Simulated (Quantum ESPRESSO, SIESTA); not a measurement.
# In-plane stress of monoclinic ZrO2 under biaxial strain, QE, PBE

Calculated with Quantum ESPRESSO 7.5: PBE; plane waves, GBRV 1.5 ultrasoft, 50/300 Ry; k-mesh 4×4×4. The first two cell vectors are strained alike from typed lattice constants; the third vector's length and the atoms are relaxed.

```
in-plane strain (%)  in-plane stress (GPa, compression positive)
                 -4                                        15.53
                 -3                                        11.33
                 -2                                        7.331
                 -1                                        3.829
                  0                                      -0.2345
                 +1                                            ?
                 +2                                       -7.688
```

**Question.** Fit a second-order form in the logarithmic strain to the rows given and interpolate to the withheld row.

Worked fit:

With u = ln[(1 + ε)/(1 + ε0)], counted from the row at ε0 = +0 % where y0 = -0.2345, a second-order form y = y0 + a u + b u² makes v = (y − y0)/u a line in u.

| u | v |
| --- | --- |
| -0.0408220 | -386.177 |
| -0.0304592 | -379.672 |
| -0.0202027 | -374.480 |
| -0.0100503 | -404.315 |
| 0.0198026 | -376.389 |

With n = 5: mean u = -0.0163463, mean v = -384.206, Σ(u − ū)² = 0.0021595, Σ(u − ū)(v − v̄) = 0.10269. Slope b = 0.10269 / 0.0021595 = 47.551; intercept a = v̄ − b ū = -383.43.

At the withheld row u = 0.009950, v = a + b u = -383.0, and y = y0 + u v.

Prediction at +1: -4.045 GPa. The run gave -4.104 GPa, so the fit is high by 0.059 GPa (1.4 % of the value).

The first-order term gives a biaxial modulus of 383 GPa at ε0. The second-order term makes up 0.12 % of v at the withheld row. Among the rows given, the largest miss of the fit is at -1, by 0.21 GPa (0.88 % of the range of the table).

Limits: The nuclei are static. The DFT runs use Fermi–Dirac occupations of width 0.01 eV, and energies are free energies.

Wall times in the study that this comes from, which may hold more runs than are used here (Quantum ESPRESSO's pw.x, PBE, ZrO2, 12 atoms, k-mesh 4×4×4), all on 2 MPI ranks of Arm Neoverse V2, shared host:

| run | runs | wall time |
| --- | --- | --- |
| cell relaxation | 7 | 7.7 to 29 min each |
| SCF | 7 | 1.9 to 2.3 min each |

[Logs are printed without paths, hosts, clocks, repeated set-up lines and the standing remarks that a program may print on its own settings, such as how far it seeks lower states.]

[Hosts, paths, dates, database ids (printed as entryN), source tags and the programs' standing remarks are cut or masked in the printed files.]
